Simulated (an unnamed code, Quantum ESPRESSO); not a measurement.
# KBeI3 (Pm-3m): zone-centre phonons, part 2 of 3

Aim: the zone-centre modes of KBeI3 (Pm-3m).

Quantum ESPRESSO 8.0 development, patched; DFT LDA, scalar-relativistic, plane waves, PseudoDojo norm-conserving pseudopotentials.

So far. Step 2 (A probe with smearing): No gap opens on this mesh, so smearing is kept; the start stands at 4.5 GPa. Step 4 (Ground state): The cell stands at -0.0070 GPa, close enough for phonons. The relaxed cell has a = 5.333 Å (conventional setting).

The structure was built from a prototype and need not be the compound's stable phase.

## Step 5: Linear response at Γ

At q = 0 one unit cell holds all displacements; symmetry groups them into irreducible representations that are solved one by one. With smeared occupations no response to a homogeneous field can be asked.

The input, ph.in:

```
phonons
&INPUTPH
  prefix       = 'x'
  outdir       = './tmp'
  fildyn       = 'g.dyn'
  tr2_ph       = 1.0d-18
  alpha_mix(1) = 0.4
  nmix_ph      = 8
/
0.000000000000 0.000000000000 0.000000000000
```

On the command line:

```console
OMP_NUM_THREADS=1 mpirun -n 4 ph.x -nk 4 -in ph.in > ph.out
```

What it wrote:

```text
[banners, grids, parts of the stress and lines that vanish by symmetry left out]
[banner, memory and clock lines left out]
Program PHONON v.8.0dev

     Dynamical matrices for q-points given in input
     (   1q-points):
       N         xq(1)         xq(2)         xq(3)
       1   0.000000000   0.000000000   0.000000000

     ./tmp/x.save/

     IMPORTANT: XC functional enforced from input :
     Exchange-correlation= PW
                           (   1   4   0   0   0   0   0)
     Any further DFT definition will be discarded
     Please, verify this is what you really want

     G-vector sticks info

     Reading collected, re-writing distributed wavefunctions in ./tmp/

     Number and degeneracy of irreps per q-point
       N         xq(1)         xq(2)         xq(3)   N irreps
       1   0.000000000   0.000000000   0.000000000       5
        3   3   3   3   3

     Calculation of q =    0.0000000   0.0000000   0.0000000

     phonons

     bravais-lattice index     =            1
     lattice parameter (alat)  =      10.0772  a.u.
     unit-cell volume          =    1023.3278 (a.u.)^3
     number of atoms/cell      =            5
     number of atomic types    =            3
     kinetic-energy cut-off    =      88.0000  Ry
     charge density cut-off    =     352.0000  Ry
     convergence threshold     =      1.0E-18
     beta                      =       0.4000
     number of iterations used =            8
     Exchange-correlation= PW
                           (   1   4   0   0   0   0   0)

     celldm(1)=   10.07716  celldm(2)=    0.00000  celldm(3)=    0.00000
     celldm(4)=    0.00000  celldm(5)=    0.00000  celldm(6)=    0.00000

     crystal axes: (cart. coord. in units of alat)
               a(1) = (  1.0000  0.0000  0.0000 )
               a(2) = (  0.0000  1.0000  0.0000 )
               a(3) = (  0.0000  0.0000  1.0000 )

     reciprocal axes: (cart. coord. in units 2 pi/alat)
               b(1) = (  1.0000  0.0000  0.0000 )
               b(2) = (  0.0000  1.0000  0.0000 )
               b(3) = (  0.0000  0.0000  1.0000 )

     Atoms inside the unit cell:

     Cartesian axes

     site n.  atom      mass           positions (alat units)
        1  K      39.0983   tau(    1) = (    0.00000    0.00000    0.00000  )
        2  Be      9.0122   tau(    2) = (    0.50000    0.50000    0.50000  )
        3  I     126.9045   tau(    3) = (    0.50000    0.50000    0.00000  )
        4  I     126.9045   tau(    4) = (    0.50000    0.00000    0.50000  )
        5  I     126.9045   tau(    5) = (    0.00000    0.50000    0.50000  )

     Computing dynamical matrix for
                    q = (   0.0000000   0.0000000   0.0000000 )

     49 Sym.Ops. (with q -> -q+G )

     G cutoff =  905.4395  ( 114089 G-vectors)     FFT grid: ( 64, 64, 64)

     number of k points=    20  Marzari-Vanderbilt smearing, width (Ry)=  0.0200
                       cart. coord. in units 2pi/alat
        k(    1) = (   0.0000000   0.0000000   0.0000000), wk =   0.0092593
        k(    2) = (   0.0000000   0.0000000   0.1666667), wk =   0.0555556
        k(    3) = (   0.0000000   0.0000000   0.3333333), wk =   0.0555556
        [... further k-points left out ...]

     PseudoPot. # 1 for K  read from file:
     ./pseudo/K.upf
     Pseudo is Norm-conserving + core correction, Zval =  9.0
     Using radial grid of 2170 points,  6 beta functions with:
                l(1) =   0
                l(2) =   0
                l(3) =   1
                l(4) =   1
                l(5) =   2
                l(6) =   2

     PseudoPot. # 2 for Be read from file:
     ./pseudo/Be.upf
     Pseudo is Norm-conserving, Zval =  4.0
     Using radial grid of 1358 points,  4 beta functions with:
                l(1) =   0
                l(2) =   0
                l(3) =   1
                l(4) =   1

     PseudoPot. # 3 for I  read from file:
     ./pseudo/I.upf
     Pseudo is Norm-conserving + core correction, Zval =  7.0
     Using radial grid of 1182 points,  6 beta functions with:
                l(1) =   0
                l(2) =   0
                l(3) =   1
                l(4) =   1
                l(5) =   2
                l(6) =   2

     Mode symmetry, O_h (m-3m)  point group:

     Atomic displacements:
     There are    5 irreducible representations

     Representation     1      3 modes -  To be done

     Representation     2      3 modes -  To be done

     Representation     3      3 modes -  To be done

     Representation     4      3 modes -  To be done

     Representation     5      3 modes -  To be done

     Alpha used in Ewald sum =   2.8000

     Representation #   1 modes #   1   2   3

     Self-consistent Calculation

     The passes end when |ddv_scf|^2 is under  2.1E-20 (on this mesh; tr2_ph alone asks  1.0E-18)
      iter #   1   av.it.:   7.1
      thresh= 1.000E-02 alpha_mix =  0.400 |ddv_scf|^2 =  3.434E-08
      iter #   2   av.it.:  19.4
      thresh= 1.853E-05 alpha_mix =  0.400 |ddv_scf|^2 =  8.625E-10
      iter #   3   av.it.:  19.8
      thresh= 2.937E-06 alpha_mix =  0.400 |ddv_scf|^2 =  6.199E-11
      iter #   4   av.it.:  20.2
      thresh= 7.873E-07 alpha_mix =  0.400 |ddv_scf|^2 =  5.347E-12
      iter #   5   av.it.:  20.8
      thresh= 2.312E-07 alpha_mix =  0.400 |ddv_scf|^2 =  1.058E-13
      iter #   6   av.it.:  21.0
      thresh= 3.252E-08 alpha_mix =  0.400 |ddv_scf|^2 =  7.778E-15
      iter #   7   av.it.:  20.7
      thresh= 8.819E-09 alpha_mix =  0.400 |ddv_scf|^2 =  1.144E-16
      iter #   8   av.it.:  20.4
      thresh= 1.069E-09 alpha_mix =  0.400 |ddv_scf|^2 =  2.024E-17
      iter #   9   av.it.:  20.6
      thresh= 4.499E-10 alpha_mix =  0.400 |ddv_scf|^2 =  1.348E-19
      iter #  10   av.it.:  20.7
      thresh= 3.672E-11 alpha_mix =  0.400 |ddv_scf|^2 =  2.464E-21

     End of self-consistent calculation

     Convergence has been achieved

     Representation #   2 modes #   4   5   6

     Self-consistent Calculation

     The passes end when |ddv_scf|^2 is under  2.1E-20 (on this mesh; tr2_ph alone asks  1.0E-18)
      iter #   1   av.it.:   6.4
      thresh= 1.000E-02 alpha_mix =  0.400 |ddv_scf|^2 =  4.616E-08
      iter #   2   av.it.:  16.8
      thresh= 2.149E-05 alpha_mix =  0.400 |ddv_scf|^2 =  2.578E-09
      iter #   3   av.it.:  17.7
      thresh= 5.077E-06 alpha_mix =  0.400 |ddv_scf|^2 =  4.880E-10
      iter #   4   av.it.:  17.8
      thresh= 2.209E-06 alpha_mix =  0.400 |ddv_scf|^2 =  2.154E-11
[...]
End of self-consistent calculation

     Convergence has been achieved

     Representation #   3 modes #   7   8   9

     Self-consistent Calculation

     The passes end when |ddv_scf|^2 is under  2.1E-20 (on this mesh; tr2_ph alone asks  1.0E-18)
[...]
End of self-consistent calculation

     Convergence has been achieved

     Representation #   4 modes #  10  11  12

     Self-consistent Calculation

     The passes end when |ddv_scf|^2 is under  2.1E-20 (on this mesh; tr2_ph alone asks  1.0E-18)
[...]
End of self-consistent calculation

     Convergence has been achieved

     Representation #   5 modes #  13  14  15

     Self-consistent Calculation

     The passes end when |ddv_scf|^2 is under  2.1E-20 (on this mesh; tr2_ph alone asks  1.0E-18)
[...]
iter #   3   av.it.:  18.4
      thresh= 2.723E-06 alpha_mix =  0.400 |ddv_scf|^2 =  2.588E-11
      iter #   4   av.it.:  19.1
      thresh= 5.087E-07 alpha_mix =  0.400 |ddv_scf|^2 =  5.827E-14
      iter #   5   av.it.:  18.7
      thresh= 2.414E-08 alpha_mix =  0.400 |ddv_scf|^2 =  1.211E-14
      iter #   6   av.it.:  18.9
      thresh= 1.100E-08 alpha_mix =  0.400 |ddv_scf|^2 =  8.351E-17
      iter #   7   av.it.:  18.7
      thresh= 9.138E-10 alpha_mix =  0.400 |ddv_scf|^2 =  3.866E-19
      iter #   8   av.it.:  18.7
      thresh= 6.217E-11 alpha_mix =  0.400 |ddv_scf|^2 =  4.113E-20
      iter #   9   av.it.:  19.6
      thresh= 2.028E-11 alpha_mix =  0.400 |ddv_scf|^2 =  1.754E-22

     End of self-consistent calculation

     Convergence has been achieved

     Number of q in the star =    1
     List of q in the star:
          1   0.000000000   0.000000000   0.000000000

     Diagonalizing the dynamical matrix

     q = (    0.000000000   0.000000000   0.000000000 )

 **************************************************************************
     freq (    1) =      -7.874026 [THz] =    -262.649229 [cm-1]
     freq (    2) =      -7.874026 [THz] =    -262.649229 [cm-1]
     freq (    3) =      -7.874026 [THz] =    -262.649229 [cm-1]
     freq (    4) =       0.027571 [THz] =       0.919683 [cm-1]
     freq (    5) =       0.027571 [THz] =       0.919683 [cm-1]
     freq (    6) =       0.027571 [THz] =       0.919683 [cm-1]
     freq (    7) =       1.064370 [THz] =      35.503573 [cm-1]
     freq (    8) =       1.064370 [THz] =      35.503573 [cm-1]
     freq (    9) =       1.064370 [THz] =      35.503573 [cm-1]
     freq (   10) =       1.580575 [THz] =      52.722313 [cm-1]
     freq (   11) =       1.580575 [THz] =      52.722313 [cm-1]
     freq (   12) =       1.580575 [THz] =      52.722313 [cm-1]
     freq (   13) =       2.554864 [THz] =      85.221091 [cm-1]
     freq (   14) =       2.554864 [THz] =      85.221091 [cm-1]
     freq (   15) =       2.554864 [THz] =      85.221091 [cm-1]
 **************************************************************************

     Mode symmetry, O_h (m-3m)  point group:

     freq (   1-   3) =       -262.6  [cm-1]   --> T_1u G_15  G_4- I
     freq (   4-   6) =          0.9  [cm-1]   --> T_1u G_15  G_4- I
     freq (   7-   9) =         35.5  [cm-1]   --> T_2u G_25  G_5-
     freq (  10-  12) =         52.7  [cm-1]   --> T_1u G_15  G_4- I
     freq (  13-  15) =         85.2  [cm-1]   --> T_1u G_15  G_4- I
```

Hardware: 4 MPI ranks of Arm Neoverse V2, shared host.

This step gave:

* largest acoustic frequency at the zone centre before the sum rule: 0.92 cm⁻¹
* highest optical zone-centre mode (no LO-TO term): 85.22 cm⁻¹
* lowest optical zone-centre mode: -262.6 cm⁻¹

The acoustic modes at Γ come out as far as 0.9 cm⁻¹ from zero, where they should vanish, a small numerical error. The lowest optical mode is imaginary, 263i cm⁻¹, an instability at this level and on this k mesh.

## Step 6: Modes with the sum rule

A rigid shift of the crystal must cost nothing, but grids and finite bases break this; the acoustic sum rule is imposed before the matrix is diagonalised again.

The input, dynmat.in:

```
&INPUT
  fildyn = 'g.dyn'
  asr    = 'simple'
  fileig = 'dynmat.eig'
/
```

On the command line:

```console
dynmat.x -in dynmat.in > dynmat.out
```

What it wrote:

```text
[banner, memory and clock lines left out]
Program DYNMAT v.8.0dev

     Reading Dynamical Matrix from file g.dyn
     ...Force constants read
     ...epsilon and Z* not read (not found on file)
     A direction for q was not specified:TO-LO splitting will be absent

     Polarizability (A^3 units)
     multiply by 1.000000 for Clausius-Mossotti correction (not under assume_isolated = 'mt')
         0.000000    0.000000    0.000000
         0.000000    0.000000    0.000000
         0.000000    0.000000    0.000000

     IR activities are in (D/A)^2/amu units

# mode   [cm-1]    [THz]      IR
    1   -262.71   -7.8759    0.0000
    2   -262.71   -7.8759    0.0000
    3   -262.71   -7.8759    0.0000
    4     -0.00   -0.0000    0.0000
    5      0.00    0.0000    0.0000
    6      0.00    0.0000    0.0000
    7     35.50    1.0643    0.0000
    8     35.50    1.0643    0.0000
    9     35.50    1.0643    0.0000
   10     52.71    1.5802    0.0000
   11     52.71    1.5802    0.0000
   12     52.71    1.5802    0.0000
   13     85.22    2.5548    0.0000
   14     85.22    2.5548    0.0000
   15     85.22    2.5548    0.0000

[end of the log left out, with the tail of the file of modes that dynmat.x writes under the same name]
```

Hardware: 1 thread.

Read from the output:

- lowest optical zone-centre mode: -262.7 cm⁻¹

Unit eigenvectors of the mass-weighted matrix after the sum rule; no LO-TO term. Modes at Γ, with each element's share of the kinetic energy (negative means imaginary):

| mode | frequency (cm⁻¹) | K % | Be % | I % |
| --- | --- | --- | --- | --- |
| 1 | -262.7 | 0 | 97 | 3 |
| 2 | -262.7 | 0 | 97 | 3 |
| 3 | -262.7 | 0 | 97 | 3 |
| 4 | 0.0 | 9 | 2 | 89 |
| 5 | 0.0 | 9 | 2 | 89 |
| 6 | 0.0 | 9 | 2 | 89 |
| 7 | 35.5 | 0 | 0 | 100 |
| 8 | 35.5 | 0 | 0 | 100 |
| 9 | 35.5 | 0 | 0 | 100 |
| 10 | 52.7 | 90 | 0 | 10 |
| 11 | 52.7 | 90 | 0 | 10 |
| 12 | 52.7 | 90 | 0 | 10 |
| 13 | 85.2 | 1 | 1 | 98 |
| 14 | 85.2 | 1 | 1 | 98 |
| 15 | 85.2 | 1 | 1 | 98 |

Displacements in mode 3 (-262.7 cm⁻¹), the largest set to 1:
```
K1   0.00  0.00  0.00
Be2  0.00  0.00  1.00
I3   0.00  0.00 -0.04
I4   0.00  0.00 -0.02
I5   0.00  0.00 -0.02
```

Displacements in mode 14 (85.2 cm⁻¹), the largest set to 1:
```
K1  -0.06  0.24 -0.22
Be2 -0.09  0.35 -0.31
I3   0.13 -0.55 -0.90
I4   0.13  1.00  0.49
I5  -0.24 -0.55  0.49
```

The rule moves no optical mode by more than 0.1 cm⁻¹.

## Step 7: Sum rules set otherwise: a sum rule for molecules or wires on a crystal

This rule also removes rotations, which suits wires and not a crystal; it is tried to see the harm.

The input, dynmat.in:

```
&INPUT
  fildyn = 'g.dyn'
  asr    = 'one-dim'
  fileig = 'dynmat.eig'
/
```

On the command line:

```console
dynmat.x -in dynmat.in > dynmat.out
```

What it wrote:

```text
[banner, memory and clock lines left out]
Program DYNMAT v.8.0dev

     Reading Dynamical Matrix from file g.dyn
     ...Force constants read
     ...epsilon and Z* not read (not found on file)
asr rotation axis in 1D system=    3
     Acoustic Sum Rule: || Z*(ASR) - Z*(orig)|| =    0.000000E+00
     Acoustic Sum Rule: ||dyn(ASR) - dyn(orig)||=    3.989048E-02
     A direction for q was not specified:TO-LO splitting will be absent

     Polarizability (A^3 units)
     multiply by 1.000000 for Clausius-Mossotti correction (not under assume_isolated = 'mt')
         0.000000    0.000000    0.000000
         0.000000    0.000000    0.000000
         0.000000    0.000000    0.000000

     IR activities are in (D/A)^2/amu units

# mode   [cm-1]    [THz]      IR
    1   -262.67   -7.8746    0.0000
    2   -262.67   -7.8746    0.0000
    3   -241.51   -7.2402    0.0000
    4     -0.00   -0.0000    0.0000
    5     -0.00   -0.0000    0.0000
    6     -0.00   -0.0000    0.0000
    7      0.00    0.0000    0.0000
    8     35.50    1.0644    0.0000
    9     35.50    1.0644    0.0000
   10     45.25    1.3565    0.0000
   11     52.72    1.5806    0.0000
   12     52.72    1.5806    0.0000
   13     85.22    2.5549    0.0000
   14     85.22    2.5549    0.0000
   15     86.01    2.5786    0.0000

     -0.000000 [THz] =      -0.000001 [cm-1]
[end of the log left out, with the tail of the file of modes that dynmat.x writes under the same name]
```

The run ended normally, but on settings that are not sound.

The fault: a sum rule for molecules or wires on a crystal; 1 optical mode is projected out to zero frequency, as if it were a rotation.

For a crystal the rule has to be 'simple' or 'crystal'.

Zone-centre frequencies as printed; negative means imaginary. Modes:

| mode | frequency (cm⁻¹) |
| --- | --- |
| 1 | -262.7 |
| 2 | -262.7 |
| 3 | -241.5 |
| 4 | 0 |
| 5 | 0 |
| 6 | 0 |
| 7 | 0 |
| 8 | 35.5 |
| 9 | 35.5 |
| 10 | 45.25 |
| 11 | 52.72 |
| 12 | 52.72 |
| 13 | 85.22 |
| 14 | 85.22 |
| 15 | 86.01 |

## Step 8: Sum rules set otherwise (asr crystal)

The rule can be imposed in more than one way; the choices should agree where the raw error is small.

The input, dynmat.in:

```
&INPUT
  fildyn = 'g.dyn'
  asr    = 'crystal'
  fileig = 'dynmat.eig'
/
```

On the command line:

```console
dynmat.x -in dynmat.in > dynmat.out
```

What it wrote:

```text
[banner, memory and clock lines left out]
Program DYNMAT v.8.0dev

     Reading Dynamical Matrix from file g.dyn
     ...Force constants read
     ...epsilon and Z* not read (not found on file)
     Acoustic Sum Rule: || Z*(ASR) - Z*(orig)|| =    0.000000E+00
     Acoustic Sum Rule: ||dyn(ASR) - dyn(orig)||=    2.335204E-05
     A direction for q was not specified:TO-LO splitting will be absent

     Polarizability (A^3 units)
     multiply by 1.000000 for Clausius-Mossotti correction (not under assume_isolated = 'mt')
         0.000000    0.000000    0.000000
         0.000000    0.000000    0.000000
         0.000000    0.000000    0.000000

     IR activities are in (D/A)^2/amu units

# mode   [cm-1]    [THz]      IR
    1   -262.67   -7.8746    0.0000
    2   -262.67   -7.8746    0.0000
    3   -262.67   -7.8746    0.0000
    4     -0.00   -0.0000    0.0000
    5     -0.00   -0.0000    0.0000
    6      0.00    0.0000    0.0000
    7     35.50    1.0644    0.0000
    8     35.50    1.0644    0.0000
    9     35.50    1.0644    0.0000
   10     52.72    1.5806    0.0000
   11     52.72    1.5806    0.0000
   12     52.72    1.5806    0.0000
   13     85.22    2.5549    0.0000
   14     85.22    2.5549    0.0000
   15     85.22    2.5549    0.0000

[end of the log left out, with the tail of the file of modes that dynmat.x writes under the same name]
```

Zone-centre frequencies as printed; negative means imaginary. Modes:

| mode | frequency (cm⁻¹) |
| --- | --- |
| 1 | -262.7 |
| 2 | -262.7 |
| 3 | -262.7 |
| 4 | 0 |
| 5 | 0 |
| 6 | 0 |
| 7 | 35.5 |
| 8 | 35.5 |
| 9 | 35.5 |
| 10 | 52.72 |
| 11 | 52.72 |
| 12 | 52.72 |
| 13 | 85.22 |
| 14 | 85.22 |
| 15 | 85.22 |

Against the first rule no mode moves by more than 0.1 cm⁻¹.

[end of part 2 of 3]

[Host names and launcher messages were left out of these logs when they were recorded.]

[Logs are printed without paths, hosts, clocks, repeated set-up lines and the standing remarks that a program may print on its own settings, such as how far it seeks lower states.]

[Hosts, paths, dates, database ids (printed as entryN), source tags and the programs' standing remarks are cut or masked in the printed files.]
